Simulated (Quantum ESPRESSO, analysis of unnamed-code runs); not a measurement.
# Vibrations at H_O in TiO2 (P4_2/mnm) from displaced atoms (Quantum ESPRESSO)

Aim: the highest vibrational modes at H_O in TiO2 (P4_2/mnm), charge +1, from forces under small displacements. Model: a cell of 72 host atoms with 1 O taken out and 1 H put in.

Program: Quantum ESPRESSO 7.5. Level of theory: Quantum ESPRESSO plane-wave DFT, PBE, GBRV 1.5 PBE potentials; relaxation and finite-displacement force constants of a defect supercell. Results are calculated unless marked as measured.

**1. The structure**

The cell holds 72 atoms: 24 Ti, 47 O and 1 H. Its edges and angles: a = 9.292 Å, b = 9.292 Å, c = 8.895 Å, α = 90.0°, β = 90.0°, γ = 90.0°. It derives from TiO2. Nearest the centre at fractional (0.403, 0.597, 0.500): H30 at 0.02 Å, Ti67 at 1.93 Å, Ti61 at 1.95 Å, Ti26 at 1.99 Å, O47 at 2.57 Å, O16 at 2.80 Å, O34 at 2.80 Å, O10 at 2.80 Å. The cell carries charge +1.

The host's cell was relaxed beforehand at this level; the supercell's shortest repeat is 8.9 Å, and it is sampled at the zone centre.

**2. Relaxation**

Harmonic modes want a structure without forces; the start is slightly displaced and has no symmetry.

File pw.in:

```
&CONTROL
  calculation = 'relax'
  prefix = 'pwscf'
  outdir = './tmp'
  pseudo_dir = './pseudo'
  tprnfor = .true.
  disk_io = 'low'
  nstep = 90
  forc_conv_thr = 0.00047
  etot_conv_thr = 0.0001
/
&SYSTEM
  ibrav = 0
  nat = 72
  ntyp = 3
  ecutwfc = 45
  ecutrho = 360
  nbnd = 293
  occupations = 'smearing'
  smearing = 'fd'
  degauss = 0.00073499
  tot_charge = 1
  nosym = .true.
/
&ELECTRONS
  conv_thr = 7d-08
  electron_maxstep = 100
  mixing_beta = 0.5
/
&IONS
  ion_dynamics = 'bfgs'
/
ATOMIC_SPECIES
Ti    47.8670 ti_pbe_v1.4.uspp.F.UPF
O     15.9990 o_pbe_v1.2.uspp.F.UPF
H      1.0080 h_pbe_v1.4.uspp.F.UPF
CELL_PARAMETERS angstrom
   9.2915115176    0.0000000000    0.0000000000
   0.0000000000    9.2915115176    0.0000000000
   0.0000000000    0.0000000000    8.8947364363
ATOMIC_POSITIONS angstrom
Ti     0.0000184523    0.0044811831   -0.0041120678
Ti     2.3095190018    2.3160578176    1.4675813744
[... 2 atom lines left out ...]
O      0.9070904945    3.7262894574    1.4820172954
[... 2 atom lines left out ...]
Ti     2.3193515124    2.3038661822    4.4514371835
[... 1 atom line left out ...]
O      3.2203067667    3.2276596459    2.9666117802
O      0.8825572442    3.7330801789    4.4326904320
[... 2 atom lines left out ...]
Ti     2.3212023502    2.3245348415    7.4132370902
[... 1 atom line left out ...]
O      3.2051799899    3.2412779004    5.9316146012
O      0.8958872248    3.7702527263    7.4237142593
[... 2 atom lines left out ...]
Ti     2.3328865928    6.9902114771    1.4723211390
[... 3 atom lines left out ...]
O      3.7283268426    5.5609685909    1.4525697760
Ti    -0.0069475480    4.6442964549    2.9837673701
Ti     2.3332189379    6.9637254369    4.4418395797
O      1.4136156677    6.0859772985    2.9584917713
O      3.2238319543    7.8794317549    2.9631005888
O      0.9025500173    8.3692912297    4.4471953961
H      3.7335927597    5.5687569562    4.4571645457
Ti    -0.0003621542    4.6557814741    5.9247262476
Ti     2.3386597748    6.9685526448    7.4210310989
O      1.3980052000    6.0683245582    5.9045012291
O      3.1978572259    7.8695757657    5.9163253768
[... 1 atom line left out ...]
O      3.7308873243    5.5543460987    7.4196755630
[... 4 atom lines left out ...]
O      5.5526046368    3.7313810528    1.4806769254
[... 1 atom line left out ...]
Ti     4.6138272532    0.0126991278    2.9387206983
Ti     6.9799847157    2.3101954239    4.4590530844
[... 2 atom lines left out ...]
O      5.5488670350    3.7256191932    4.4638470195
[... 1 atom line left out ...]
Ti     4.6363646623   -0.0191658773    5.9486803306
[... 3 atom lines left out ...]
O      5.5305864193    3.7281437892    7.4370912268
[... 2 atom lines left out ...]
Ti     6.9591528499    6.9422183461    1.4934799734
[... 2 atom lines left out ...]
O      5.5346411276    8.3677606955    1.5024890505
[... 1 atom line left out ...]
Ti     4.6391385807    4.6381363442    2.9743633843
Ti     6.9641056241    6.9663619835    4.4477015415
O      6.0807719823    6.0733320221    2.9706511494
[... 1 atom line left out ...]
O      5.5657617465    8.3838916109    4.4554964758
[... 1 atom line left out ...]
Ti     4.6389214940    4.6684803535    5.9111253950
[... 1 atom line left out ...]
O      6.0913094821    6.0853910396    5.9126466373
[... 1 atom line left out ...]
O      5.5510789587    8.3985981490    7.3876234033
O      8.3543525300    5.5551545248    7.4129461519
K_POINTS gamma
```

Started as:

```console
$ OMP_NUM_THREADS=1 mpirun -n 4 pw.x -in pw.in > pw.out
```

Output:

```text
[shortened: banners, details of potentials and solvers, and blank lines are left out]
     gamma-point specific algorithms are used
     one sub-group per band group will be used
     scalapack distributed-memory algorithm (size of sub-group:  2*  2 procs)
     bravais-lattice index     =            0
     lattice parameter (alat)  =      17.5584  a.u.
     unit-cell volume          =    5182.0598 (a.u.)^3
     number of atoms/cell      =           72
     number of atomic types    =            3
     number of electrons       =       570.00
     number of Kohn-Sham states=          293
     kinetic-energy cutoff     =      45.0000  Ry
     charge density cutoff     =     360.0000  Ry
     scf convergence threshold =      7.0E-08
     mixing beta               =       0.5000
     number of iterations used =            8  plain     mixing
     energy convergence thresh.=      1.0E-04
     force convergence thresh. =      4.7E-04
     Exchange-correlation=  SLA  PW   PBX  PBC
                           (   1   4   3   4   0   0   0)
     nstep                     =           90
     crystal axes: (cart. coord. in units of alat)
               a(1) = (   1.000000   0.000000   0.000000 )
               a(2) = (   0.000000   1.000000   0.000000 )
               a(3) = (   0.000000   0.000000   0.957297 )
     PseudoPot. # 1 for Ti read from file:
     ti_pbe_v1.4.uspp.F.UPF
     Pseudo is Ultrasoft + core correction, Zval = 12.0
[...]
PseudoPot. # 2 for O  read from file:
     o_pbe_v1.2.uspp.F.UPF
     Pseudo is Ultrasoft + core correction, Zval =  6.0
[...]
PseudoPot. # 3 for H  read from file:
     h_pbe_v1.4.uspp.F.UPF
     Pseudo is Ultrasoft, Zval =  1.0
     atomic species   valence    mass     pseudopotential
     Ti               12.00    47.86700     Ti( 1.00)
     O                 6.00    15.99900     O ( 1.00)
     H                 1.00     1.00800     H ( 1.00)
     No symmetry found
     site n.     atom                  positions (alat units)
         1        Ti     tau(   1) = (   0.0000020   0.0004823  -0.0004426  )
         2        Ti     tau(   2) = (   0.2485622   0.2492660   0.1579486  )
         3        O      tau(   3) = (   0.1526416   0.1547081  -0.0007946  )
         4        O      tau(   4) = (   0.3464539   0.3482463   0.0005762  )
[...]
number of k points=     1  Fermi-Dirac smearing, width (Ry)=  0.0007
                       cart. coord. in units 2pi/alat
        k(    1) = (   0.0000000   0.0000000   0.0000000), wk =   2.0000000
     Dense  grid:   298831 G-vectors     FFT dimensions: ( 108, 108, 108)
     Smooth grid:   105558 G-vectors     FFT dimensions: (  75,  75,  72)
     Check: negative core charge=   -0.000012
     starting charge     546.9989, renormalised to     570.0000
     Self-consistent Calculation
     iteration #  1     ecut=    45.00 Ry     beta= 0.50
     total energy              =   -4383.78511344 Ry
     estimated scf accuracy    <      15.76040635 Ry
     iteration #  2     ecut=    45.00 Ry     beta= 0.50
     total energy              =   -4375.15553733 Ry
     estimated scf accuracy    <      96.55396105 Ry
     iteration #  3     ecut=    45.00 Ry     beta= 0.50
     total energy              =   -4390.63277436 Ry
     estimated scf accuracy    <       6.10243314 Ry
[...]
c_bands:  2 eigenvalues not converged
[...]
c_bands:  1 eigenvalues not converged
[...]
[... 534 further cycles ...]
[...]
estimated scf accuracy    <          4.0E-09 Ry
     iteration #  8     ecut=    45.00 Ry     beta= 0.50
     total energy              =   -4390.87302948 Ry
     estimated scf accuracy    <          3.0E-09 Ry
     iteration #  9     ecut=    45.00 Ry     beta= 0.50
     total energy              =   -4390.87302948 Ry
     estimated scf accuracy    <          9.2E-10 Ry
     iteration # 10     ecut=    45.00 Ry     beta= 0.50
     End of self-consistent calculation
          k = 0.0000 0.0000 0.0000 ( 13192 PWs)   bands (ev):
   -48.3167 -48.2842 -48.2550 -48.2223 -48.2007 -48.1878 -48.1809 -48.1600
   -48.1588 -48.1547 -48.1438 -48.1353 -48.1212 -48.1203 -48.1150 -48.1144
   -48.1123 -48.0960 -48.0923 -48.0849 -48.0840 -48.0742 -48.0719 -48.0575
   -24.7612 -24.7556 -24.7144 -24.6466 -24.6361 -24.6196 -24.6192 -24.6040
[...]
the Fermi energy is     9.2240 ev
!    total energy              =   -4390.87302948 Ry
     estimated scf accuracy    <          2.0E-10 Ry
     smearing contrib. (-TS)   =       0.00000000 Ry
     internal energy E=F+TS    =   -4390.87302948 Ry
     The total energy is F=E-TS. E is the sum of the following terms:
     one-electron contribution =   -1582.82355651 Ry
     hartree contribution      =    1060.50729111 Ry
     xc contribution           =    -775.52984126 Ry
     ewald contribution        =   -3093.02692283 Ry
     convergence has been achieved in  10 iterations
     Forces acting on atoms (cartesian axes, Ry/au):
     atom    1 type  1   force =     0.00034903    0.00016531    0.00003861
     atom    2 type  1   force =     0.00002763   -0.00020381    0.00008160
     atom    3 type  2   force =     0.00009314   -0.00003407   -0.00006420
     atom    4 type  2   force =     0.00003901    0.00005822    0.00022032
[...]
Total force =     0.002374     Total SCF correction =     0.000038
     Energy error            =      1.0E-05 Ry
     Gradient error          =      4.3E-04 Ry/Bohr
     bfgs converged in  48 scf cycles and  47 bfgs steps
     (criteria: energy <  1.0E-04 Ry, force <  4.7E-04 Ry/Bohr)
     End of BFGS Geometry Optimization
     Final energy             =   -4390.8730294836 Ry
Begin final coordinates
ATOMIC_POSITIONS (angstrom)
Ti               0.0503433871       -0.0960334407        0.0714862930
Ti               2.2905977999        2.3296397510        1.5891995622
O                1.4021860734        1.4067385755       -0.0339804114
O                3.2294084085        3.2426045839       -0.0576826575
[...]
End final coordinates
   JOB DONE.
```

Wall time 57 min (4 MPI ranks of Arm Neoverse V1, shared host); peak memory 1.9 GiB.

Step by step (22 of 48):

```
step  energy less that of the first step (eV)
   0                                   0.0000
   2                                  -0.9673
   4                                  -1.0997
   7                                  -1.1571
   9                                  -1.1846
  11                                  -1.2294
  13                                  -1.2877
  16                                  -1.3508
  18                                  -1.3751
  20                                  -1.3973
  22                                  -1.4132
  25                                  -1.4280
  27                                  -1.4346
  29                                  -1.4396
  31                                  -1.4433
  34                                  -1.4471
  36                                  -1.4488
  38                                  -1.4500
  40                                  -1.4510
  43                                  -1.4518
  45                                  -1.4521
  47                                  -1.4524
```

The atoms that moved most (Å):

```
atom      dx      dy      dz  length
Ti61   0.094  -0.114  -0.092   0.174
Ti26  -0.097   0.097   0.081   0.160
Ti67   0.066  -0.111   0.084   0.154
Ti43   0.036   0.020   0.134   0.140
 Ti1   0.050  -0.101   0.076   0.135
Ti20   0.029  -0.048   0.119   0.132
 Ti2  -0.019   0.014   0.122   0.124
Ti50   0.044  -0.043   0.104   0.121
```

First to last step the energy falls by 1.452 eV; the largest move, 0.17 Å, is that of Ti61.

**3. Displaced atoms**

Forces at +u and −u give one row of force constants by a central difference; the threshold is tighter, since small differences of forces are read.

4 atoms, the light atom and those nearest to it (Ti26, H30, Ti61 and Ti67) are moved by ±0.015 Å along x, y and z, one at a time: 24 runs. The first:

File pw.in:

```
&CONTROL
  calculation = 'scf'
  prefix = 'pwscf'
  outdir = './tmp'
  pseudo_dir = './pseudo'
  tprnfor = .true.
  disk_io = 'low'
/
&SYSTEM
  ibrav = 0
  nat = 72
  ntyp = 3
  ecutwfc = 45
  ecutrho = 360
  nbnd = 293
  occupations = 'smearing'
  smearing = 'fd'
  degauss = 0.00073499
  tot_charge = 1
  nosym = .true.
/
&ELECTRONS
  conv_thr = 1d-09
  electron_maxstep = 100
  mixing_beta = 0.5
  startingpot = 'file'
  startingwfc = 'file'
/
ATOMIC_SPECIES
Ti    47.8670 ti_pbe_v1.4.uspp.F.UPF
O     15.9990 o_pbe_v1.2.uspp.F.UPF
H      1.0080 h_pbe_v1.4.uspp.F.UPF
CELL_PARAMETERS angstrom
   9.2915115176    0.0000000000    0.0000000000
   0.0000000000    9.2915115176    0.0000000000
   0.0000000000    0.0000000000    8.8947364363
ATOMIC_POSITIONS angstrom
Ti     0.0503433871   -0.0960334407    0.0714862930
Ti     2.2905977999    2.3296397510    1.5891995622
[... 13 atom lines left out ...]
O      3.2311194142    3.2720759335    5.8594871972
[... 9 atom lines left out ...]
Ti     2.2514210915    7.0608414724    4.5233243156
[... 3 atom lines left out ...]
H      3.7492588901    5.5408431045    4.4087141346
[... 16 atom lines left out ...]
O      5.5176622825    3.7833370242    4.4125338259
[... 13 atom lines left out ...]
Ti     4.7327040181    4.5244017972    2.8818638700
[... 5 atom lines left out ...]
Ti     4.7053208825    4.5573102520    5.9950350899
[... 4 atom lines left out ...]
O      8.3738519683    5.5716800595    7.3618569369
K_POINTS gamma
```

Output:

```text
[shortened: banners, details of potentials and solvers, and blank lines are left out]
[banner, memory and clock lines left out]
     gamma-point specific algorithms are used
     one sub-group per band group will be used
     bravais-lattice index     =            0
     lattice parameter (alat)  =      17.5584  a.u.
     unit-cell volume          =    5182.0598 (a.u.)^3
     number of atoms/cell      =           72
     number of atomic types    =            3
     number of electrons       =       570.00
     number of Kohn-Sham states=          293
     kinetic-energy cutoff     =      45.0000  Ry
     charge density cutoff     =     360.0000  Ry
     scf convergence threshold =      1.0E-09
     mixing beta               =       0.5000
     number of iterations used =            8  plain     mixing
     Exchange-correlation=  SLA  PW   PBX  PBC
                           (   1   4   3   4   0   0   0)
     crystal axes: (cart. coord. in units of alat)
[...]
Check: negative core charge=   -0.000012
     The initial density is read from file :
     ./tmp/pwscf.save/charge-density
     Self-consistent Calculation
     iteration #  1     ecut=    45.00 Ry     beta= 0.50
     total energy              =   -4390.84392072 Ry
     estimated scf accuracy    <       0.10017875 Ry
     iteration #  2     ecut=    45.00 Ry     beta= 0.50
[...]
total energy              =   -4390.87290246 Ry
     estimated scf accuracy    <          1.4E-09 Ry
     iteration # 16     ecut=    45.00 Ry     beta= 0.50
[...]
k = 0.0000 0.0000 0.0000 ( 13192 PWs)   bands (ev):
   -48.3035 -48.2875 -48.2512 -48.2147 -48.2035 -48.1868 -48.1838 -48.1612
[...]
the Fermi energy is     9.2252 ev
!    total energy              =   -4390.87290246 Ry
     estimated scf accuracy    <          1.4E-10 Ry
[...]
convergence has been achieved in  16 iterations
     Forces acting on atoms (cartesian axes, Ry/au):
     atom    1 type  1   force =     0.00028565    0.00021818    0.00011662
[...]
Total force =     0.012551     Total SCF correction =     0.000047
```

Elapsed: 91 s, on 4 MPI ranks; peak memory 1.9 GiB.

Force on H30 when it is itself moved (eV/Å):

```
move       Fx       Fy       Fz
  −x   0.0441  -0.0163  -0.0042
  +x  -0.0493   0.0149  -0.0024
  −y  -0.0182   0.0469  -0.0026
  +y   0.0130  -0.0483  -0.0040
  −z  -0.0040   0.0006   0.0435
  +z  -0.0023  -0.0009  -0.0502
```

The 24 runs took 33 min together.

**4. The modes**

The force constants among the moved atoms are symmetrised, corrected on the diagonal by the sum over all atoms, weighted by the masses and diagonalised.

Frequencies (cm⁻¹): 253, 255, 271, 285, 301, 321, 342, 375, 446, 754, 918, 1067.

The highest, neighbours within 1.3 cm⁻¹ together:

```
mode (cm⁻¹)  modes   mostly on  share
       1067      1         H30   0.99
        918      1         H30   1.00
        754      1         H30   1.00
        446      1  2 Ti atoms   0.97
        375      1        Ti26   0.98
        342      1  3 Ti atoms   1.00
        321      1  3 Ti atoms   1.00
        301      1        Ti26   1.00
```

With one mass changed (modes that lie mostly on that atom and can be followed):

```
atom  new mass (u)  mode (cm⁻¹)  with the new mass (cm⁻¹)  old over new
 H30         2.014         1066                       758         1.408
 H30         2.014          918                       650         1.412
 H30         2.014          754                       534         1.411
```

**5. What came out**

```json
{"atoms displaced": "4", "highest modes": "1067, 918, 754, 446 cm⁻¹", "highest mode lies on": "H30, share 0.99"}
```

The highest mode lies at 1067 cm⁻¹, with a share of 0.99 on H30. In the relaxed cell the nearest neighbours of H30 are Ti61 at 2.08 Å, Ti67 at 2.10 Å and Ti26 at 2.15 Å. A mass of 2.01 u on H30 moves the 1066 cm⁻¹ mode to 758 cm⁻¹, a ratio of 1.408 against 1.414 for the atom alone on a fixed wall. The host's spectrum isn't part of this session; modes inside it are discrete here only because the other atoms are held. The runs told in this session's steps took 1.5 h of wall time together, on 4 MPI ranks. Limits: harmonic modes at zero temperature, one cell at the zone centre, and PBE's own bond lengths, which move frequencies by a few per cent; hydrogen in a bridge or a short hydrogen bond is strongly anharmonic, and modes on the outer displaced atoms depend on the cut.

[Logs are printed without paths, hosts, clocks, repeated set-up lines and the standing remarks that a program may print on its own settings, such as how far it seeks lower states.]

[Hosts, paths, dates, database ids (printed as entryN), source tags and the programs' standing remarks are cut or masked in the printed files.]
